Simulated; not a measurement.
# (BP)2(AlN)1 [001] superlattice, started as zinc blende: phonon inputs changed

Aim: a phonon run on (BP)2(AlN)1 [001] superlattice, started as zinc blende at the usual settings, then tests of other inputs against it.

Main program and level: unnamed code; DFT PBEsol, scalar-relativistic, plane waves, PAW.

The structure was built from a prototype and need not be the compound's stable phase.

## Step 1: The structure

Symmetry: Imm2, No. 44, orthorhombic system. The conventional cell has a = 3.099 Å, b = 3.224 Å, c = 13.799 Å, α = 90.00°, β = 90.00°, γ = 90.00°. Nearest to Al lie 2 N at 1.89 Å and 2 P at 2.31 Å. B has 2 N at 1.76 Å and 2 P at 1.96 Å nearest. B has 4 P at 1.93 to 1.94 Å nearest. Nearest to N lie 2 B at 1.76 Å and 2 Al at 1.89 Å. P has 4 B at 1.93 to 1.96 Å nearest. Nearest to P lie 2 B at 1.94 Å and 2 Al at 2.31 Å. Farther neighbours and most contacts between anions are not listed.

## Step 2: Modes at Γ

The cell comes from relaxations at this level that are not shown. The zone centre is the only wavevector solved here; it holds the modes that light can see, as far as symmetry allows. No field response is asked, since the mesh shows no gap.

input.yaml

```yaml
crystal:
  lattice:
    - [2.2797130241, 2.2797130241, 0.0]
    - [-2.1910097814, 2.1910097814, 0.0]
    - [2.2353614027, 0.0443516214, 6.8993021203]
  atoms:
    - { symbol: Al, position: [0.6400392196, 0.3599607804, 0.7199215608] }
    - { symbol: B, position: [0.0076679753, -0.0076679753, -0.0153359507] }
    - { symbol: B, position: [0.3429475267, 0.6570524733, 0.3141049466] }
    - { symbol: "N", position: [0.0683177609, 0.4316822391, 0.8633644783] }
    - { symbol: P, position: [0.4264180325, 0.0735819675, 0.1471639351] }
    - { symbol: P, position: [0.7646094851, 0.7353905149, 0.4707810299] }
kpoints:
  mp_grid: { grid: [12, 12, 12] }
hamiltonian:
  xc: pbesol
scf:
  occupations: { method: methfessel_paxton, width: 0.2 }
output:
  eigenvalues: true
phonons:
  method: dfpt
```

On the command line:

```console
$ dft run input.yaml --threads 8 --pin off --max-ram 14336MiB --backend cpu --events-out ev --progress --plain --runs-dir out
```

Numbers of over 12 decimals in the logs are rounded to 6 here.

Output:

```text
Warning: crystal.symmetry: narrowed to the stabiliser of the run's FFT grids — unitary ops 4 → 1. A phonons.method: dfpt run fills in the rows of the dynamical matrix that it does not solve by its symmetry operations, which is exact only for operations that map its FFT grids onto themselves: filled in by any other, the frequencies could depend on the order in which like atoms are typed, or, by more than the grids' own error, on where the crystal sits among the grids' points. Excluded: 3 operations. The run can therefore solve more perturbations, solve them on more k-points, or both, and cost more. [rest of the remark cut]
Engine: dft, x86_64-unknown-linux-gnu
Pseudopotentials: kind: paw
Pseudopotential: Al, paw, valence charge 3, recommended cutoff 420 eV (normal), Al.paw
Pseudopotential: B, paw, valence charge 3, recommended cutoff 420 eV (normal), B.paw
Pseudopotential: N, paw, valence charge 5, recommended cutoff 420 eV (normal), N.paw
Pseudopotential: P, paw, valence charge 5, recommended cutoff 420 eV (normal), P.paw
Functional definition: PBEsol
  exchange = pbesol_x
  correlation = pbesol_c
Crystal: 6 atoms, lattice volume = 68.922 Å³
Basis set: ecut = 420 eV, 1339 PW (Γ), exchange–correlation on 48×48×100 points (8 copies of the dense FFT grid, shifted against one another)
Bands: 18, of which v1, the nominal top of the filled ones, is band 12 counted from 1 (11 counted from 0)
Symmetry: 4 space group operations
k-points: 868 of 1728 (irreducible under 1 space group operation, time reversal used)
Non-local potential: Al, projectors of the file, l = 0: 2, l = 1: 2, l = 2: 1
Non-local potential: B, projectors of the file, l = 0: 2, l = 1: 2, l = 2: 1
Non-local potential: N, projectors of the file, l = 0: 2, l = 1: 2, l = 2: 1
Non-local potential: P, projectors of the file, l = 0: 2, l = 1: 2, l = 2: 2
PAW form: soft (Blöchl's): semilocal exchange-correlation on the pseudo side does not see the compensation charge
PAW frozen core: Al, regenerated for the run's functional, and the local potential with it (the file was generated under x = pbe(κ = 0.804, μ = 0.219515), c = pbe(β = 0.066725))
PAW frozen core: B, regenerated for the run's functional, and the local potential with it (the file was generated under x = pbe(κ = 0.804, μ = 0.219515), c = pbe(β = 0.066725))
PAW frozen core: N, regenerated for the run's functional, and the local potential with it (the file was generated under x = pbe(κ = 0.804, μ = 0.219515), c = pbe(β = 0.066725))
PAW frozen core: P, regenerated for the run's functional, and the local potential with it (the file was generated under x = pbe(κ = 0.804, μ = 0.219515), c = pbe(β = 0.066725))
PAW one-centre angular grid: Al, 110 points (default); XC on 64 Gauss nodes
PAW one-centre angular grid: B, 110 points (default); XC on 64 Gauss nodes
PAW one-centre angular grid: N, 110 points (default); XC on 64 Gauss nodes
PAW one-centre angular grid: P, 110 points (default); XC on 64 Gauss nodes
Initial density: superposition of atomic densities (neutral atoms: chi_scale 0, normalization atom), corrected by the library's trained network
Initial wavefunctions: pseudopotential atomic-orbital guess
Functional: x = pbesol(κ = 0.804, μ = 0.123457), c = pbesol(β = 0.046)
SCF iter   1: F=—  HF=-2690.680631 eV  |F-HF|=—  |Δ(HF+E_count)|=         —  Δρ=6.82e-3  dr2=3.98e-2  ethr=1.77e-3  ⟨swp⟩=6.4  Hψ=98417  notcnv=0
preconditioner: auto → Kerker (q_TF=auto, 2.288 Å⁻¹)  [metal: Δε(μ)=0.003 eV  Ē_g=10.939 eV  σ=0.200 eV  W_gap=0.01  n_scr=12 (ndim 8)  ℏωp=21.9 eV  f_vac=0.000  D(μ)=0.46/eV (n_scr^D=2)]
SCF iter   2: F=—  HF=-2690.673288 eV  |F-HF|=—  |Δ(HF+E_count)|=   7.34e-3  S|Δr|=    0.00e0  Δρ=3.09e-3  dr2=1.20e-2  ethr=1.66e-4  ⟨swp⟩=1.3  Hψ=24144  notcnv=0
SCF iter   3: F=—  HF=-2690.670862 eV  |F-HF|=—  |Δ(HF+E_count)|=   2.43e-3  S|Δr|=    0.00e0  Δρ=1.21e-3  dr2=2.75e-3  ethr=4.99e-5  ⟨swp⟩=1.5  Hψ=18708  notcnv=0
SCF iter   4: F=—  HF=-2690.670336 eV  |F-HF|=—  |Δ(HF+E_count)|=   5.26e-4  S|Δr|=    0.00e0  Δρ=3.60e-4  dr2=2.25e-4  ethr=1.15e-5  ⟨swp⟩=2.3  Hψ=23755  notcnv=0
SCF iter   5: F=—  HF=-2690.670317 eV  |F-HF|=—  |Δ(HF+E_count)|=   1.89e-5  S|Δr|=    0.00e0  Δρ=1.15e-4  dr2=2.00e-5  ethr=9.36e-7  ⟨swp⟩=2.3  Hψ=23587  notcnv=0
SCF iter   6: F=—  HF=-2690.670314 eV  |F-HF|=—  |Δ(HF+E_count)|=   2.99e-6  S|Δr|=    0.00e0  Δρ=3.10e-5  dr2=1.11e-6  ethr=8.34e-8  ⟨swp⟩=2.7  Hψ=25207  notcnv=0
SCF iter   7: F=—  HF=-2690.670314 eV  |F-HF|=—  |Δ(HF+E_count)|=   9.30e-8  S|Δr|=    0.00e0  Δρ=8.39e-6  dr2=6.83e-8  ethr=4.64e-9  ⟨swp⟩=2.2  Hψ=24217  notcnv=0
SCF iter   8: F=—  HF=-2690.670314 eV  |F-HF|=—  |Δ(HF+E_count)|=   1.05e-8  S|Δr|=    0.00e0  Δρ=1.54e-6  dr2=2.85e-9  ethr=2.85e-10  ⟨swp⟩=2.5  Hψ=24440  notcnv=0
SCF iter   9: F=—  HF=-2690.670314 eV  |F-HF|=—  |Δ(HF+E_count)|=  2.73e-11  S|Δr|=    0.00e0  Δρ=4.04e-7  dr2=3.22e-10  ethr=1.19e-11  ⟨swp⟩=2.1  Hψ=24592  notcnv=0
SCF iter  10: F=—  HF=-2690.670314 eV  |F-HF|=—  |Δ(HF+E_count)|=  4.82e-11  S|Δr|=    0.00e0  Δρ=1.14e-7  dr2=2.72e-11  ethr=1.34e-12  ⟨swp⟩=2.0  Hψ=23395  notcnv=0
SCF iter  11: F=-2690.670314 eV  HF=-2690.670314 eV  |F-HF|=4.55e-13  |Δ(HF+E_count)|=  4.09e-12  S|Δr|=    0.00e0  Δρ=3.13e-8  dr2=9.67e-13  ethr=1.00e-12  ⟨swp⟩=10.7  Hψ=91886  notcnv=0
SCF 1 converged in 11 iterations: F = -2690.670314 eV  dr2 = 9.67e-13
  greatest PAW one-centre occupation: 0.783 electrons in one spin orbital (limit 2), on the N atom at site 3 (counted from 0), in its partial waves of l = 0
DFPT response loops at Γ: preconditioner auto → Kerker (q_TF=auto, 2.288 Å⁻¹) (partly filled bands, converged f_vac=0.000); β = 1.00, the filter's whole step (`scf.mixing.beta` (0.50) is not read by the response loops under this deck's `scf.mixing.preconditioner`; to damp them name `kerker` or `kerker_dos`, under which they read `scf.mixing.beta`, and type it under 1.00, their step now; both keys bind the ground state too); Broyden in place of MSR1
SCF converged after 11 iterations
Stability not checked: this state was not tested for a lower state beside it, because cold or Methfessel-Paxton smearing, or corrected tetrahedra, fill the levels in a way that the test cannot read (fill_not_monotonic; see scf.lower_state_search)
Free energy (F): -2690.670314 eV
Harris-Foulkes:  -2690.670314 eV  (|F-HF|=4.55e-13)
Internal energy: -2690.672760 eV  (E = F + TS)
E sigma→0 (E₀):  -2690.670925 eV
Entropy (-TS):   0.002446 eV (0.408 meV/atom)
Fermi energy:    10.282765 eV
--- Per-component energies (eV) ---
  E_band       = 54.653787
  E_kinetic    = 397.254853
  E_local      = -400.106986  (includes V_loc(G=0)·N_el)
  E_nonlocal   = 146.991797
  E_hartree    = 130.173500
  E_xc         = -287.690425
  E_vxc        = -306.369864  (∫ρ·V_xc dr)
  E_paw        = -1836.570279  (= ΣΔE_a)
  E_vpaw       = -43.463107  (= ΣTr[D̂ρ^β])
  E_aug_tail   = 0.000092  (compensation charges beyond the density's cutoff)
  E_ewald      = -840.894164
  E_core_change = 0.168852  (= ΣΔE_core)
  E_smearing   = 0.002446  (= −TS)
  E_closure    = 0.000000  (closes the sum)
  Σ components = -2690.670314   (vs F -2690.670314, Δ=0.00e0)
--- Band table (eV; the first three rows and the last of 868) ---
  k-point 0: bands = [... 8 lower, 6.5991, 8.2036, 8.5537, 9.2107, 10.6006, 11.2704, 11.6197, 12.9530, ... 2 higher]
  k-point 1: bands = [... 8 lower, 6.6070, 8.0954, 8.5289, 9.2566, 10.5706, 11.2668, 11.6119, 13.0293, ... 2 higher]
  k-point 2: bands = [... 8 lower, 6.6288, 7.8268, 8.4608, 9.3439, 10.4913, 11.2683, 11.5867, 13.2165, ... 2 higher]
  k-point 867: bands = [... 8 lower, 3.9853, 4.1864, 5.1422, 5.1449, 10.1693, 11.2384, 12.3796, 12.6147, ... 2 higher]
--- Phonons (Γ-DFPT): 18 representative perturbations + reference, on 868 of 1728 k-points (Σ response iterations 54) ---
  ASR residual: 4.267e-5 → 0.000e0 eV/Å²; symmetrization residual: 7.583e-7 eV/Å²
  The last average, over the group as it would stand without the narrowing to the FFT grids, took up to 5.219e-6 eV/Å² of the zone centre's force constants
  ASR residual per site (eV/Å²): 3.89e-5 5.98e-6 1.53e-6 4.27e-5 9.62e-6 1.04e-5
  Γ frequencies (cm⁻¹): -179.30 0.00 0.00 0.00 188.83 215.21 272.44 333.10 394.16 406.76 441.20 601.75 690.16 752.89 760.08 788.53 791.36 806.71
  non-analytic LO–TO correction: not included (Born effective charges unavailable; polar crystals: no LO–TO splitting at Γ)
```

It took 2.7 min on 8 threads of Intel Xeon Platinum 8488C (Sapphire Rapids), shared host; peak memory 3.7 GiB; 19 min of CPU time.

This step gave:

```yaml
volume_per_atom: 11.49 Å³
gap_on_the_k_mesh: 0 eV
sum_rule_residual_before_enforcement: 4.27e-5 eV/Å²
point_group: mm2
highest_optical_mode_at_the_zone_centre_no_lo_to_term: 806.7 cm⁻¹
lowest_optical_zone_centre_mode: -179.3 cm⁻¹
```

Patterns of degenerate modes are one choice out of their space. Modes at Γ, with each element's share of the kinetic energy (negative means imaginary):

```tsv
mode	frequency (cm⁻¹)	symmetry	Al %	B %	N %	P %
1	-179.3	B1	0	57	43	0
2	0.0	acoustic	22	17	11	50
3	0.0	acoustic	22	17	11	50
4	0.0	acoustic	22	17	11	50
5	188.8	B1	20	11	9	60
6	215.2	B2	37	12	13	38
7	272.4	B2	14	16	3	67
8	333.1	B1	14	33	24	30
9	394.2	B1	44	9	13	33
10	406.8	A1	45	7	0	47
11	441.2	A1	10	13	20	56
12	601.8	A1	22	13	39	25
13	690.2	B2	21	25	43	11
14	752.9	B2	3	67	12	19
15	760.1	B1	0	72	0	27
16	788.5	A1	0	83	2	15
17	791.4	A1	1	66	27	7
18	806.7	B2	4	63	18	16
```

Displacements in mode 1 (-179.3 cm⁻¹), the largest set to 1:
```
Al1 -0.05  0.05  0.00
B2   1.00 -1.00  0.00
B3   0.03 -0.03  0.00
N4  -0.76  0.76  0.00
P5   0.02 -0.02  0.00
P6   0.01 -0.01  0.00
```

Displacements in mode 10 (406.8 cm⁻¹), the largest set to 1:
```
Al1  0.00  0.00  1.00
B2   0.00  0.00 -0.50
B3   0.00  0.00 -0.40
N4   0.00  0.00  0.13
P5   0.00  0.00 -0.91
P6   0.00  0.00  0.30
```

Before it was imposed, the acoustic sum rule was missed by 4.3e-5 eV/Å². Small misses are needed for a sound result but don't prove that mesh and cutoff are converged. The lowest optical mode is imaginary, 179.3i cm⁻¹, so the energy falls along it.

## Step 3: Test: Fermi-Dirac smearing 1 eV

The change under test: Fermi-Dirac smearing 1 eV. Smearing changes how the states near the Fermi level or the gap screen a displacement. Against the base run the input also has a 2×2×2 q mesh and a cap on SCF iterations.

input.yaml, the sections that differ from step 2:

```yaml
scf:
  occupations: { method: fermi_dirac, width: 1.0 }
  max_iter: 90
phonons:
  method: dfpt
  qmesh: [2, 2, 2]
  temperatures: { t_max: 1000, t_step: 50 }
  qpath:
    path:
      - [[0.0, 0.0, 0.0], [0.0, 0.0, -0.5], [0.0, -0.47478736, -0.26260632]]
      - [[0.0, -0.52521264, 0.26260632], [0.0, 0.0, 0.0], [-0.52729544, 0.0, -0.26364772]]
      - [[-0.47270456, 0.0, -0.73635228], [0.0, 0.0, -0.5]]
      - [[0.0, 0.0, 0.0], [0.0, -0.5, 0.0], [-0.5, -0.5, -0.25], [-0.5, 0.0, -0.5], [0.0, 0.0, 0.0], [-0.5, -0.5, 0.0], [-0.5, -0.5, -0.25]]
    npoints: 10
# crystal, kpoints, hamiltonian, output: as in step 2
```

Output:

```text
Warning: phonons: the dynamical matrix that this run interpolates holds no multipole term above the dipole-dipole one, and a site of this crystal is no centre of inversion, so its interpolated transverse optical and acoustic branches and sound speeds can stay off near Gamma, and the density of states and the thermodynamics with them. What a run solves at a wave vector of phonons.qpoints, Gamma apart, where the deck admits one, is free of this, and under fd what a larger phonons.supercell samples
Warning: crystal.symmetry: narrowed to the stabiliser of the run's FFT grids — unitary ops 4 → 1. A phonons.method: dfpt run fills in the rows of the dynamical matrix that it does not solve by its symmetry operations, which is exact only for operations that map its FFT grids onto themselves: filled in by any other, the frequencies could depend on the order in which like atoms are typed, or, by more than the grids' own error, on where the crystal sits among the grids' points. Excluded: 3 operations. The run can therefore solve more perturbations, solve them on more k-points, or both, and cost more. [rest of the remark cut]
band count auto-derived: 26 (N_el = 24.0; filled up to band 12; 18 by the electrons, moments and atoms)
Engine: dft, x86_64-unknown-linux-gnu
Pseudopotentials: kind: paw
Pseudopotential: Al, paw, valence charge 3, recommended cutoff 420 eV (normal), Al.paw
Pseudopotential: B, paw, valence charge 3, recommended cutoff 420 eV (normal), B.paw
Pseudopotential: N, paw, valence charge 5, recommended cutoff 420 eV (normal), N.paw
Pseudopotential: P, paw, valence charge 5, recommended cutoff 420 eV (normal), P.paw
Functional definition: PBEsol
  exchange = pbesol_x
  correlation = pbesol_c
Crystal: 6 atoms, lattice volume = 68.922 Å³
Basis set: ecut = 420 eV, 1339 PW (Γ), exchange–correlation on 48×48×100 points (8 copies of the dense FFT grid, shifted against one another)
Bands: 26, of which v1, the nominal top of the filled ones, is band 12 counted from 1 (11 counted from 0)
Symmetry: 4 space group operations
k-points: 868 of 1728 (irreducible under 1 space group operation, time reversal used)
Non-local potential: Al, projectors of the file, l = 0: 2, l = 1: 2, l = 2: 1
Non-local potential: B, projectors of the file, l = 0: 2, l = 1: 2, l = 2: 1
Non-local potential: N, projectors of the file, l = 0: 2, l = 1: 2, l = 2: 1
Non-local potential: P, projectors of the file, l = 0: 2, l = 1: 2, l = 2: 2
PAW form: soft (Blöchl's): semilocal exchange-correlation on the pseudo side does not see the compensation charge
PAW frozen core: Al, regenerated for the run's functional, and the local potential with it (the file was generated under x = pbe(κ = 0.804, μ = 0.219515), c = pbe(β = 0.066725))
[...]
PAW one-centre angular grid: N, 110 points (default); XC on 64 Gauss nodes
PAW one-centre angular grid: P, 110 points (default); XC on 64 Gauss nodes
Initial density: superposition of atomic densities (neutral atoms: chi_scale 0, normalization atom), corrected by the library's trained network
Initial wavefunctions: pseudopotential atomic-orbital guess
Functional: x = pbesol(κ = 0.804, μ = 0.123457), c = pbesol(β = 0.046)
SCF iter   1: F=—  HF=-2692.314901 eV  |F-HF|=—  |Δ(HF+E_count)|=         —  Δρ=1.15e-2  dr2=1.42e-1  ethr=1.77e-3  ⟨swp⟩=6.2  Hψ=126760  notcnv=0
preconditioner: auto → Kerker (q_TF=auto, 2.288 Å⁻¹)  [metal: Δε(μ)=0.060 eV  Ē_g=13.936 eV  σ=1.000 eV  W_gap=0.01  n_scr=12 (ndim 8)  ℏωp=21.9 eV  f_vac=0.000  D(μ)=1.12/eV (n_scr^D=2)]
SCF iter   2: F=—  HF=-2692.292315 eV  |F-HF|=—  |Δ(HF+E_count)|=   2.26e-2  Δρ=6.76e-3  dr2=5.97e-2  ethr=5.90e-4  ⟨swp⟩=1.0  Hψ=29512  notcnv=0
SCF iter   3: F=—  HF=-2692.278386 eV  |F-HF|=—  |Δ(HF+E_count)|=   1.39e-2  Δρ=1.28e-3  dr2=2.48e-3  ethr=2.49e-4  ⟨swp⟩=2.0  Hψ=32483  notcnv=0
SCF iter   4: F=—  HF=-2692.278166 eV  |F-HF|=—  |Δ(HF+E_count)|=   2.20e-4  Δρ=3.71e-4  dr2=1.76e-4  ethr=1.03e-5  ⟨swp⟩=1.1  Hψ=22822  notcnv=0
SCF iter   5: F=—  HF=-2692.278135 eV  |F-HF|=—  |Δ(HF+E_count)|=   3.06e-5  Δρ=1.06e-4  dr2=1.79e-5  ethr=7.32e-7  ⟨swp⟩=2.9  Hψ=44453  notcnv=0
SCF iter   6: F=—  HF=-2692.278132 eV  |F-HF|=—  |Δ(HF+E_count)|=   2.97e-6  Δρ=2.49e-5  dr2=9.23e-7  ethr=7.47e-8  ⟨swp⟩=1.1  Hψ=22784  notcnv=0
SCF iter   7: F=—  HF=-2692.278133 eV  |F-HF|=—  |Δ(HF+E_count)|=   1.45e-7  Δρ=5.09e-6  dr2=2.42e-8  ethr=3.85e-9  ⟨swp⟩=2.7  Hψ=39625  notcnv=0
SCF iter   8: F=—  HF=-2692.278133 eV  |F-HF|=—  |Δ(HF+E_count)|=   7.65e-9  Δρ=1.31e-6  dr2=2.10e-9  ethr=1.01e-10  ⟨swp⟩=2.7  Hψ=41583  notcnv=0
SCF iter   9: F=—  HF=-2692.278133 eV  |F-HF|=—  |Δ(HF+E_count)|=   2.24e-9  Δρ=2.29e-7  dr2=6.59e-11  ethr=8.77e-12  ⟨swp⟩=2.2  Hψ=33375  notcnv=0
SCF iter  10: F=-2692.278133 eV  HF=-2692.278133 eV  |F-HF|=9.09e-13  |Δ(HF+E_count)|=   2.24e-8  Δρ=4.99e-8  dr2=2.52e-12  ethr=1.00e-12  ⟨swp⟩=5.8  Hψ=106865  notcnv=0
SCF 1 converged in 10 iterations: F = -2692.278133 eV  dr2 = 2.52e-12
[...]
Symmetry: 1 space group operations
k-points: 868 of 1728 (time reversal used)
[...]
eigensolver tolerance schedule: the retry pair's looser diagonalisation over-reported the residual by 319582.80 of it (diagonalisation noise at an unbounded share of the residual, at the tolerance the schedule requests for it); recorded, not acted on — ethr = c·dr2/N_el stays at c = 1.0e-1
[...]
SCF 2 converged in 8 iterations: F = -2692.278133 eV  dr2 = 1.28e-14
phonons: the bands overlap, so this run is a metal and interpolates without the dipole-dipole term. If the crystal is really an insulator or semiconductor, its LO-TO splitting is missing
NSCF: frozen V_eff on 280 k-points
NSCF: frozen V_eff on 868 k-points
DFPT response loops at q = (0, 0, 0) (fractional): preconditioner auto → Kerker (q_TF=auto, 2.288 Å⁻¹) (partly filled bands, converged f_vac=0.000); β = 1.00, the filter's whole step (`scf.mixing.beta` (0.50) is not read by the response loops under this deck's `scf.mixing.preconditioner`; to damp them name `kerker` or `kerker_dos`, under which they read `scf.mixing.beta`, and type it under 1.00, their step now; both keys bind the ground state too); Broyden in place of MSR1
NSCF: frozen V_eff on 1736 k-points
DFPT response loops at q = (0, 0, -0.5) (fractional): mixed as the last ones told, above
```

Wall time 7 min (8 threads); peak memory 3.9 GiB.

The run was cut off at the time limit after its SCF cycle had converged; no result of it is taken.

The program's message: “Warning: rende”

The fault put into the input: a smearing of electronvolts.

[end of part 1 of 2]

[Logs are printed without paths, hosts, clocks, repeated set-up lines and the standing remarks that a program may print on its own settings, such as how far it seeks lower states.]

[Hosts, paths, dates, database ids (printed as entryN), source tags and the programs' standing remarks are cut or masked in the printed files.]
